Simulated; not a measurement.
```
The 3-layer 2H-MoTe2 (2H stacking) between two gates
1.0
     3.49905    0.00000    0.00000
    -1.74953    3.03027    0.00000
     0.00000    0.00000   65.23469
Te Mo
6 3
Direct
  0.33333 0.66667 0.36714
  0.33333 0.66667 0.42287
  0.00000 0.00000 0.47216
  0.00000 0.00000 0.52784
  0.33333 0.66667 0.57713
  0.33333 0.66667 0.63286
  0.00000 0.00000 0.39499
  0.33333 0.66667 0.50000
  0.00000 0.00000 0.60501
# method: plane-wave DFT, PBE-D3(BJ), built-in PAW (and 2 further levels or steps)
# program: unnamed code
# settings of one run: cutoff 420 eV, 24×24×1 k-mesh, Fermi-Dirac occupations, smearing width 0.05 eV, 3 layers, stack 3-layer 2H-MoTe2 (2H stacking), gates two, opposite, displacement field 0, PAW set soft 2, distance from the layer to a gate 6 Å
# cost: 9 runs, 36 min in all on 4 threads of Arm Neoverse V2, shared host (the runs of this entry)
# notes: The program’s warnings: xc potential rough in thin density. Spin-orbit coupling is left out, which matters for the bands of elements this heavy.
# gap with uncharged gates: 0.728 eV
# electrostatic distance between the gates: 10.4 Å
# geometric distance between the gates: 29.3 Å
# gap at 5.43 V/nm: 0.484 eV
```

[Logs are printed without paths, hosts, clocks, repeated set-up lines and the standing remarks that a program may print on its own settings, such as how far it seeks lower states.]

[Hosts, paths, dates, database ids (printed as entryN), source tags and the programs' standing remarks are cut or masked in the printed files.]

[Maps of the electrostatic potential energy from the program leave out the sawtooth potential of an applied field or a dipole correction, so their vacuum need not be flat; planar profiles and work functions include it.]
